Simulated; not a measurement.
# Phonon-limited resistivity of CmAs (Fm-3m), part 2 of 4

Each step names its level of theory.

So far. Step 3 (Single point at the fixed cell): Against step 2 (now smearing width 0.15 eV), the free energy moves by -0.5 meV an atom and the pressure goes from 1.02 GPa to 0.995 GPa. Step 4 (Phonons: q 2×2×2, k 4×4×4): Among the solved wavevectors the lowest mode, translations apart, is 55.2 cm⁻¹, so these are real on this k mesh.

In doubt: an open 5f shell, unless half filled, can sit in one of many states, so energies may not be the lowest and differences between runs may mislead.

## Step 5: Coupling and resistivity: q 2×2×2, k 4×4×4, scattering 8×8×8

Level of this step: DFT PBE, scalar-relativistic, plane waves, PAW.

A first run on coarse meshes.

Input file input.yaml:

```yaml
crystal:
  lattice:
    - [0.0, 2.9505, 2.9505]
    - [2.9505, 0.0, 2.9505]
    - [2.9505, 2.9505, 0.0]
  atoms:
    - { symbol: Cm, position: [0.5, 0.5, 0.5], spin: 7.37 }
    - { symbol: As, position: [0.0, 0.0, 0.0] }
kpoints:
  mp_grid: { grid: [4, 4, 4] }
hamiltonian:
  xc: pbe
scf:
  occupations: { method: gaussian, width: 0.15 }
output:
  eigenvalues: true
  populations: true
magnetization:
  spin_polarized: true
phonons:
  method: dfpt
  qmesh: [2, 2, 2]
  temperatures: { t_max: 400, t_step: 50 }
  qpath:
    path:
      - [[0.0, 0.0, 0.0], [0.5, 0.0, 0.5], [0.625, 0.25, 0.625]]
      - [[0.375, 0.375, 0.75], [0.0, 0.0, 0.0], [0.5, 0.5, 0.5], [0.5, 0.25, 0.75], [0.5, 0.0, 0.5]]
    npoints: 10
  electrical_resistivity:
    mesh: [8, 8, 8]
    temperatures: [20.0, 50.0, 77.0, 100.0, 150.0, 200.0, 300.0, 400.0]
  electron_occupations: "off"
  masses: [{ species: Cm, mass: 247.07 }]
```

Launch:

```bash
$ dft run input.yaml --threads 8 --pin off --max-ram 20480MiB --backend cpu --events-out ev --progress --plain --runs-dir out
```

Numbers of over 12 decimals in the logs are rounded to 6 here.

What it wrote:

```text
[...]
Crystal: 2 atoms, lattice volume = 51.371 Å³
Basis set: ecut = 420 eV, 965 PW (Γ), exchange–correlation on 60×60×60 points (8 copies of the dense FFT grid, shifted against one another)
Bands: 25, of which v1, the nominal top of the filled ones, is band 17 counted from 1 (16 counted from 0)
Symmetry: 48 space group operations
[...]
k-points: 8 of 64
[...]
Starting moments: Σ|m| = 7.37 μB on 1 of 2 sites
[...]
SCF 1 converged in 12 iterations: F = -21053.083485 eV  dr2 = 2.48e-9
[...]
SCF iter   6: F=-21053.083485 eV  HF=-21053.083485 eV  |F-HF|=0.00e0  |Δ(HF+E_count)|=  3.64e-12  Δρ=1.97e-8 (↑8.41e-9 ↓1.97e-8)  dr2=3.51e-13  dr2_m=4.82e-14  M=6.920 μB ∫|m|=7.137 μB  ethr=1.00e-12  ⟨swp⟩=3.9  Hψ=1385  notcnv=0
SCF 2 converged in 6 iterations: F = -21053.083485 eV  dr2 = 3.51e-13
[...]
SCF iter   3: F=-21053.083485 eV  HF=-21053.083485 eV  |F-HF|=7.28e-12  |Δ(HF+E_count)|=  3.64e-12  Δρ=5.72e-8 (↑2.49e-8 ↓5.72e-8)  dr2=9.98e-13  dr2_m=3.19e-13  M=6.920 μB ∫|m|=7.137 μB  ethr=1.00e-12  ⟨swp⟩=1.3  Hψ=875  notcnv=0
SCF 3 converged in 3 iterations: F = -21053.083485 eV  dr2 = 9.98e-13
[...]
SCF iter   6: F=-21053.083485 eV  HF=-21053.083485 eV  |F-HF|=7.28e-12  |Δ(HF+E_count)|=  3.64e-12  Δρ=1.97e-8 (↑8.37e-9 ↓1.97e-8)  dr2=3.48e-13  dr2_m=4.77e-14  M=6.920 μB ∫|m|=7.137 μB  ethr=1.00e-12  ⟨swp⟩=1.9  Hψ=964  notcnv=0
SCF 4 converged in 6 iterations: F = -21053.083485 eV  dr2 = 3.48e-13
[...]
SCF converged after 6 iterations
Magnetization: 6.9197 μB (19.9598 up, 13.0402 down)
Absolute magnetization: 7.1331 μB (∫|ρ↑−ρ↓|, with the PAW one-centre terms)
[...]
Per-site moments (μB) at R_I (Å): [(6.686397, 1.217081), (-0.102146, 1.217081)]
Free energy (F): -21053.083485 eV
[...]
Internal energy: -21053.069639 eV  (E = F + TS)
E sigma→0 (E₀):  -21053.076562 eV
Entropy (-TS):   -0.013846 eV (-6.923 meV/atom)
Fermi energy:    13.056404 eV
[...]
--- Band table (eV; the first three rows and the last of 16) ---
  k-point 0 ↑: bands = [... 13 lower, 10.1897, 10.4109, 10.4109, 10.4109, 14.1842, 14.1842, 14.1842, 14.2075, ... 4 higher]
  k-point 1 ↑: bands = [... 13 lower, 10.2342, 10.3187, 10.3187, 10.4148, 11.1426, 11.9498, 11.9498, 15.0576, ... 4 higher]
  k-point 2 ↑: bands = [... 13 lower, 10.2512, 10.3472, 10.3472, 10.4186, 10.4246, 10.7516, 10.7516, 17.0278, ... 4 higher]
  k-point 7 ↓: bands = [... 13 lower, 13.8989, 13.8989, 14.1360, 14.1360, 14.2270, 14.2782, 14.4394, 16.9886, ... 4 higher]
[...]
ASR residual: 2.393e-5 → 0.000e0 eV/Å²; symmetrization residual: 3.173e-10 eV/Å²
  ASR residual per site (eV/Å²): 2.39e-5 3.41e-6
  Γ frequencies (cm⁻¹): 0.00 0.00 0.00 96.41 96.41 96.41
--- Phonons (arbitrary-q DFPT): 3 irreducible q on the 2×2×2 mesh ---
[...]
interpolated dispersion: 62 rows × 6 modes
[...]
--- Electrical resistivity: potentials and phonons of a 2×2×2 supercell ---
  scattering by harmonic phonons alone, with no dipole-dipole term; scattering by other electrons, impurities, surfaces and spin disorder is left out, and so is spin–orbit coupling
  the resistivity is that of a variational response, whose dependence on the energy is improved iteratively
  at the Fermi level of each mesh (of a tensor a third of its trace):
           mesh   spin    states/(eV spin)  plasma energy (eV)         λ      λ_tr    ħω_log (meV)
          8×8×8     up              0.1559              1.7696    0.1931    0.1936          13.168
          8×8×8   down              0.1100              0.6875    0.0330    0.0380          10.378
          4×4×4     up              0.2176              1.6029    0.2514    0.2399          13.037
          4×4×4   down              0.0278              0.2414    0.0057    0.0059          11.066
  resistivity on the deck's mesh, µΩ·cm:
     T (K)       trace/3  mesh converged            xx            yy            zz    lowest order   relaxation time
     20.00     1.2757e-1              no     1.2757e-1     1.2757e-1     1.2757e-1       2.1758e-1         1.3238e-1
     50.00      3.0451e0              no      3.0451e0      3.0451e0      3.0451e0        3.5845e0          2.9529e0
     77.00      7.4944e0              no      7.4944e0      7.4944e0      7.4944e0        8.0801e0          7.1617e0
    100.00      1.1389e1              no      1.1389e1      1.1389e1      1.1389e1        1.2116e1          1.0838e1
    150.00      1.9686e1              no      1.9686e1      1.9686e1      1.9686e1        2.1055e1          1.8668e1
    200.00      2.7891e1              no      2.7891e1      2.7891e1      2.7891e1        2.9941e1          2.6405e1
    300.00      4.3974e1              no      4.3974e1      4.3974e1      4.3974e1        4.7576e1          4.1548e1
    400.00      6.0212e1              no      6.0212e1      6.0212e1      6.0212e1        6.5658e1          5.6811e1
  mean free path at 20 K (of a tensor a third of its trace): 8334 nm by what each carries, 6265 by the Fermi surface alone
[...]
the resistivity times a path that all electrons share, by the Fermi surface of the deck's mesh alone (a third of the trace): 7.992e-15 Ω·m²
  not converged in the mesh (λ; λ_tr; the resistivity at 20 K by 54.47 %; the resistivity at 50 K by 99.73 %; the resistivity at 77 K by 84.65 %; the resistivity at 100 K by 77.84 %; the resistivity at 150 K by 75.52 %; the resistivity at 200 K by 73.72 %; the resistivity at 300 K by 67.00 %; the resistivity at 400 K by 56.80 %): between neighbouring meshes, the two finest first, λ moves by 82.85 %, λ_tr by 84.47 % and the resistivity by up to 99.73 %; an estimate, no bound, puts it up to 5.5e-7 % above the Boltzmann equation's exact value after up to 6 iterations (at most 30 are made, fewer where the estimate is under 1.0e-6 % of each spin channel's own resistivity)
  vibrations of 8 cells: unjudged by the run; compare a larger repeat
  the changes of the potential over all sites missed a rigid shift's by 0.00 % (the site terms' by 0.00 %)
  between the force constants' wavevectors the phonons are obtained by Fourier interpolation alone: phonons.electron_occupations is off
--- Löwdin populations: 2 sites ---
  site symbol       q [e]    m [muB]
     0     Cm     17.7449     7.0893
     1     As     15.2224    -0.1773
  spilling = 0.000991 (of n_electrons = 33.000000)
```

The job ended after 16 s (8 threads of Arm Neoverse V2, shared host; peak memory 0.9 GiB).

Numbers from this step:

| Item | Value |
| --- | --- |
| resistivity at 300 K | 43.97 μΩ cm |
| resistivity times mean free path | 79.92, 79.92, 79.92 × 10⁻¹⁶ Ω m² (xx, yy, zz) |
| coupling λ by branch | 0.0103, 0.00962, 0.0199, 0.0324, 0.0276, 0.0271 (branches by rank of frequency) |
| coupling constant λ, spin up | 0.1931 |
| coupling constant λ, spin down | 0.03304 |
| log mean phonon energy ħω_log, spin up | 13.17 meV |
| log mean phonon energy ħω_log, spin down | 10.38 meV |
| density of states at the Fermi level, spin up | 0.1559 states/eV a spin and cell |
| density of states at the Fermi level, spin down | 0.11 states/eV a spin and cell |
| transport coupling constant λ_tr, spin up | 0.1936, 0.1936, 0.1936 (xx, yy, zz) |
| transport coupling constant λ_tr, spin down | 0.03797, 0.03797, 0.03797 (xx, yy, zz) |
| Drude plasma energy, spin up | 1.77, 1.77, 1.77 eV (xx, yy, zz) |
| Drude plasma energy, spin down | 0.6875, 0.6875, 0.6875 eV (xx, yy, zz) |

Some points of the scattering mesh along the symmetry lines, up to three branches each (those of largest λ), at most 39 rows; the frequencies are those of the scattering step, which can differ from the solved and plainly interpolated ones; single rows converge slowly. Mode couplings:

```tsv
q1	q2	q3	branch	ħω (meV)	λ_q	half width (meV)
0.25	0	0.25	3	9.83	0.116	0.0047
0.25	0	0.25	4	15.48	0.0345	0.00345
0.25	0	0.25	6	16.82	0.0593	0.00701
0.5	0	0.5	3	9.15	0.053	0.00185
0.5	0	0.5	4	15.65	0.0988	0.0101
0.5	0	0.5	5	15.65	0.0988	0.0101
0.375	0.375	0.75	1	7.76	0.0223	5.62e-4
0.375	0.375	0.75	3	10.1	0.0335	0.00143
0.375	0.375	0.75	4	16.73	0.0635	0.00743
0.125	0.125	0.25	3	9	0.122	0.00411
0.125	0.125	0.25	4	13.99	0.0857	0.00701
0.125	0.125	0.25	6	15.42	0.211	0.021
0.25	0.25	0.25	3	10.75	0.0579	0.00279
0.25	0.25	0.25	4	15.26	0.0268	0.0026
0.25	0.25	0.25	6	17.2	0.0881	0.0109
0.5	0.5	0.5	3	14.65	1.61e-6	1.44e-7
0.5	0.5	0.5	4	18.42	2.23e-6	3.16e-7
0.5	0.5	0.5	5	18.42	2.23e-6	3.16e-7
0.5	0.25	0.75	4	16.66	0.00911	0.00106
0.5	0.25	0.75	5	19.12	0.00655	0.001
0.5	0.25	0.75	6	19.12	0.00655	0.001
0.5	0	0.5	3	9.15	0.053	0.00185
0.5	0	0.5	4	15.65	0.0988	0.0101
0.5	0	0.5	5	15.65	0.0988	0.0101
```

By its own test the run is not converged in the mesh. λ = 0.127 and 44.0 μΩ cm at 300 K. The run's own test puts 67 % between its two finest meshes on the component of the resistivity at 300 K that moves most, so it is not converged. By the run's own test λ of one spin channel moves by 83 % between its two finest scattering meshes.

## Step 6: Coupling and resistivity: q 2×2×2, k 6×6×6, scattering 12×12×12

The next rung changes the k mesh of the density and its response; the scattering mesh, which samples the Fermi surface.

input.yaml: that of step 5 with these lines changed.

```diff
@@ -9,3 +9,3 @@
 kpoints:
-  mp_grid: { grid: [4, 4, 4] }
+  mp_grid: { grid: [6, 6, 6] }
 hamiltonian:
@@ -29,5 +29,4 @@
   electrical_resistivity:
-    mesh: [8, 8, 8]
+    mesh: [12, 12, 12]
     temperatures: [20.0, 50.0, 77.0, 100.0, 150.0, 200.0, 300.0, 400.0]
-  electron_occupations: "off"
   masses: [{ species: Cm, mass: 247.07 }]
```

What it wrote:

```text
[...]
Crystal: 2 atoms, lattice volume = 51.371 Å³
Basis set: ecut = 420 eV, 965 PW (Γ), exchange–correlation on 60×60×60 points (8 copies of the dense FFT grid, shifted against one another)
Bands: 25, of which v1, the nominal top of the filled ones, is band 17 counted from 1 (16 counted from 0)
Symmetry: 48 space group operations
[...]
k-points: 16 of 216
[...]
Starting moments: Σ|m| = 7.37 μB on 1 of 2 sites
[...]
SCF 1 converged in 11 iterations: F = -21053.124592 eV  dr2 = 2.26e-8
[...]
SCF iter   7: F=-21053.124592 eV  HF=-21053.124592 eV  |F-HF|=3.64e-12  |Δ(HF+E_count)|=  7.28e-12  Δρ=2.80e-8 (↑2.80e-8 ↓2.72e-8)  dr2=8.02e-13  dr2_m=1.40e-13  M=6.965 μB ∫|m|=7.144 μB  ethr=1.00e-12  ⟨swp⟩=3.5  Hψ=2718  notcnv=0
SCF 2 converged in 7 iterations: F = -21053.124592 eV  dr2 = 8.02e-13
[...]
SCF iter   3: F=-21053.124592 eV  HF=-21053.124592 eV  |F-HF|=3.64e-12  |Δ(HF+E_count)|=  7.28e-12  Δρ=6.90e-8 (↑2.84e-8 ↓6.90e-8)  dr2=1.06e-12  dr2_m=5.77e-13  M=6.965 μB ∫|m|=7.144 μB  ethr=1.00e-12  ⟨swp⟩=1.0  Hψ=1728  notcnv=0
SCF 3 converged in 3 iterations: F = -21053.124592 eV  dr2 = 1.06e-12
[...]
SCF iter   7: F=-21053.124592 eV  HF=-21053.124592 eV  |F-HF|=3.64e-12  |Δ(HF+E_count)|=  7.28e-12  Δρ=2.72e-8 (↑2.72e-8 ↓2.70e-8)  dr2=7.89e-13  dr2_m=1.33e-13  M=6.965 μB ∫|m|=7.144 μB  ethr=1.00e-12  ⟨swp⟩=1.1  Hψ=1730  notcnv=0
SCF 4 converged in 7 iterations: F = -21053.124592 eV  dr2 = 7.89e-13
[...]
SCF converged after 7 iterations
Magnetization: 6.9645 μB (19.9823 up, 13.0177 down)
Absolute magnetization: 7.1400 μB (∫|ρ↑−ρ↓|, with the PAW one-centre terms)
[...]
Per-site moments (μB) at R_I (Å): [(6.699971, 1.217081), (-0.083960, 1.217081)]
Free energy (F): -21053.124592 eV
[...]
Internal energy: -21053.119449 eV  (E = F + TS)
E sigma→0 (E₀):  -21053.122021 eV
Entropy (-TS):   -0.005142 eV (-2.571 meV/atom)
Fermi energy:    13.114050 eV
[...]
--- Band table (eV; the first three rows and the last of 32) ---
  k-point 0 ↑: bands = [... 13 lower, 10.1811, 10.4019, 10.4019, 10.4019, 14.1784, 14.1784, 14.1784, 14.2075, ... 4 higher]
  k-point 1 ↑: bands = [... 13 lower, 10.2030, 10.3524, 10.3524, 10.4039, 12.0185, 12.6601, 12.6601, 14.7663, ... 4 higher]
  k-point 2 ↑: bands = [... 13 lower, 10.2450, 10.2741, 10.2741, 10.4077, 10.6430, 11.3721, 11.3721, 15.5227, ... 4 higher]
  k-point 15 ↓: bands = [... 13 lower, 13.6749, 14.0132, 14.1163, 14.1556, 14.2049, 14.2747, 14.5185, 15.9122, ... 4 higher]
[...]
ASR residual: 3.556e-5 → 0.000e0 eV/Å²; symmetrization residual: 3.177e-8 eV/Å²
  ASR residual per site (eV/Å²): 3.56e-5 1.63e-6
  Γ frequencies (cm⁻¹): 0.00 0.00 0.00 149.36 149.36 149.36
--- Phonons (arbitrary-q DFPT): 3 irreducible q on the 2×2×2 mesh ---
[...]
q = [0.0000, 0.0000, -0.5000] (star 4, 2 solved perturbations on 68 of 216 k-point pairs; hermiticity 7.26e-14, symmetrization 2.22e-12): 75.78 75.78 119.82 148.83 148.83 174.90
[...]
interpolated dispersion: 62 rows × 6 modes
[...]
--- Electrical resistivity: potentials and phonons of a 2×2×2 supercell ---
[...]
at the Fermi level of each mesh (of a tensor a third of its trace):
[...]
12×12×12     up              0.1780              1.7971    0.1508    0.1561          14.823
       12×12×12   down              0.1237              0.8196    0.0368    0.0421          11.031
          6×6×6     up              0.2006              1.6766    0.1585    0.1636          15.158
          6×6×6   down              0.0696              0.4793    0.0151    0.0165          11.525
          3×3×3     up              1.6811              1.4586    0.7541    2.1363          13.894
          3×3×3   down              0.1651              0.6769    0.0332    0.0448          12.119
  resistivity on the deck's mesh, µΩ·cm:
[...]
20.00     1.0052e-1              no     1.0052e-1     1.0052e-1     1.0052e-1       1.6702e-1         1.1506e-1
     50.00      1.8986e0              no      1.8986e0      1.8986e0      1.8986e0        2.3528e0          1.8257e0
     77.00      5.0877e0              no      5.0877e0      5.0877e0      5.0877e0        5.6138e0          4.7788e0
    100.00      8.0639e0              no      8.0639e0      8.0639e0      8.0639e0        8.5364e0          7.5197e0
    150.00      1.4308e1              no      1.4308e1      1.4308e1      1.4308e1        1.4797e1          1.3278e1
    200.00      2.0271e1              no      2.0271e1      2.0271e1      2.0271e1        2.0984e1          1.8790e1
    300.00      3.1943e1              no      3.1943e1      3.1943e1      3.1943e1        3.3453e1          2.9596e1
    400.00      4.3484e1              no      4.3484e1      4.3484e1      4.3485e1        4.6138e1          4.0300e1
[...]
vibrations of 8 cells: unjudged by the run; compare a larger repeat
[...]
--- Löwdin populations: 2 sites ---
  site symbol       q [e]    m [muB]
     0     Cm     17.7334     7.1064
     1     As     15.2339    -0.1500
  spilling = 0.000992 (of n_electrons = 33.000000)
```

The job ended after 30 s (8 threads; peak memory 0.9 GiB; 3.2 min of CPU time).

This step gave:

- magnetization: 6.965 μB
- absolute magnetization: 7.140 μB
- site moments: 6.700, -0.08396 μB
- zero point energy: 0.04284 eV/cell
- highest frequency, solved or plainly interpolated: 174.9 cm⁻¹
- Debye temperature (second moment): 228 K
- resistivity at 300 K: 31.94 μΩ cm
- resistivity times mean free path: 71.17, 71.17, 71.17 × 10⁻¹⁶ Ω m² (xx, yy, zz)
- coupling λ by branch: 0.0099, 0.00812, 0.0166, 0.0245, 0.0222, 0.0227 (branches by rank of frequency)
- coupling constant λ, spin up: 0.1508
- coupling constant λ, spin down: 0.03684
- log mean phonon energy ħω_log, spin up: 14.82 meV
- log mean phonon energy ħω_log, spin down: 11.03 meV
- density of states at the Fermi level, spin up: 0.178 states/eV a spin and cell
- density of states at the Fermi level, spin down: 0.1237 states/eV a spin and cell
- transport coupling constant λ_tr, spin up: 0.1561, 0.1561, 0.1561 (xx, yy, zz)

One curve a spin channel. The Eliashberg function α²F by phonon energy:

```tsv
phonon energy (meV)	α²F up	α²F tr up	α²F down	α²F tr down
1	0	0	0	0
2	2.3e-4	1.0e-4	1.0e-4	0
3	0.00132	7.2e-4	4.0e-4	2.0e-4
4	0.00222	0.00153	0.00136	6.3e-4
5	0.00430	0.00370	0.00350	0.00230
6	0.00693	0.00703	0.00498	0.00447
7	0.0125	0.0140	0.00683	0.00815
8	0.0522	0.0496	0.0233	0.0262
9	0.0241	0.0194	0.0223	0.0280
10	0.0261	0.0292	0.0101	0.0124
11	0.0390	0.0362	0.0166	0.0186
12	0.0127	0.0121	0.00460	0.00634
13	0.00222	0.00264	1.8e-4	3.5e-4
14	0	0	0	0
15	0	0	0	0
16	0	0	0	0
17	0	0	0	0
18	0.134	0.122	0.0149	0.0251
19	0.689	0.720	0.0992	0.113
20	0.228	0.264	0.00878	0.0148
21	8.0e-4	0.00174	0	0
```

Resistivity, by row:

```tsv
T (K)	ρ_xx (μΩ cm)	ρ_yy	ρ_zz	ρ by Ziman's lowest order, mean	ρ by relaxation times, mean	within 2 % of the coarser mesh
20	0.1005	0.1005	0.1005	0.167	0.1151	no
50	1.899	1.899	1.899	2.353	1.826	no
77	5.088	5.088	5.088	5.614	4.779	no
100	8.064	8.064	8.064	8.536	7.52	no
150	14.31	14.31	14.31	14.8	13.28	no
200	20.27	20.27	20.27	20.98	18.79	no
300	31.94	31.94	31.94	33.45	29.6	no
400	43.48	43.48	43.48	46.14	40.3	no
```

By its own test the run is not converged in the mesh. λ = 0.104 and 31.9 μΩ cm at 300 K, against 0.127 and 44.0 in the run with q 2×2×2, k 4×4×4, scattering 8×8×8 (-18.0 % and -27.4 %). The run's own test puts 27 % between its two finest meshes on the component of the resistivity at 300 K that moves most. By the run's own test λ of one spin channel moves by 59 % between its two finest scattering meshes.

## Step 7: Couplings from displaced supercells: RPBE at the same cell

Displaced supercells give the couplings at their own wavevectors under any functional, without linear response.

This step: DFT RPBE, scalar-relativistic, plane waves, PAW.

input.yaml, the sections that differ from step 6:

```yaml
kpoints:
  mp_grid: { grid: [8, 8, 8] }
hamiltonian:
  xc: rpbe
phonons:
  method: fd
  supercell: [2, 2, 2]
  temperatures: { t_max: 400, t_step: 50 }
  qpath:
    path:
      - [[0.0, 0.0, 0.0], [0.5, 0.0, 0.5], [0.625, 0.25, 0.625]]
      - [[0.375, 0.375, 0.75], [0.0, 0.0, 0.0], [0.5, 0.5, 0.5], [0.5, 0.25, 0.75], [0.5, 0.0, 0.5]]
    npoints: 10
  commensurate_couplings: { mesh: [12, 12, 12] }
  masses: [{ species: Cm, mass: 247.07 }]
# crystal, scf, output, magnetization: as in step 6
```

What it wrote:

```text
Error: output.populations / output.dos.projected / output.hubbard with phonons.supercell: <of several cells> / phonons.qmesh / phonons.qpoints under method: fd — a phonon run's outputs are those of its first SCF, which here is of several of the deck's cells, or of the first cell that the wavevectors of phonons.qmesh and phonons.qpoints ask for, so that its bands, sites and charge need not be those of one; remove whichever of the keys named beside phonons the deck sets, and ask for the output in a deck without the phonons section
```

The job ended after 0.03 s (8 threads; peak memory 0.031 GiB).

The program refused the input before any cycle.

The program's message: “Error: output.populations / output.dos.projected / output.hubbard with phonons.supercell: <of several cells> / phonons.qmesh / phonons.qpoints under method: fd — a phonon run's outputs are those of it …”

[end of part 2 of 4]

[Logs are printed without paths, hosts, clocks, repeated set-up lines and the standing remarks that a program may print on its own settings, such as how far it seeks lower states.]

[Hosts, paths, dates, database ids (printed as entryN), source tags and the programs' standing remarks are cut or masked in the printed files.]
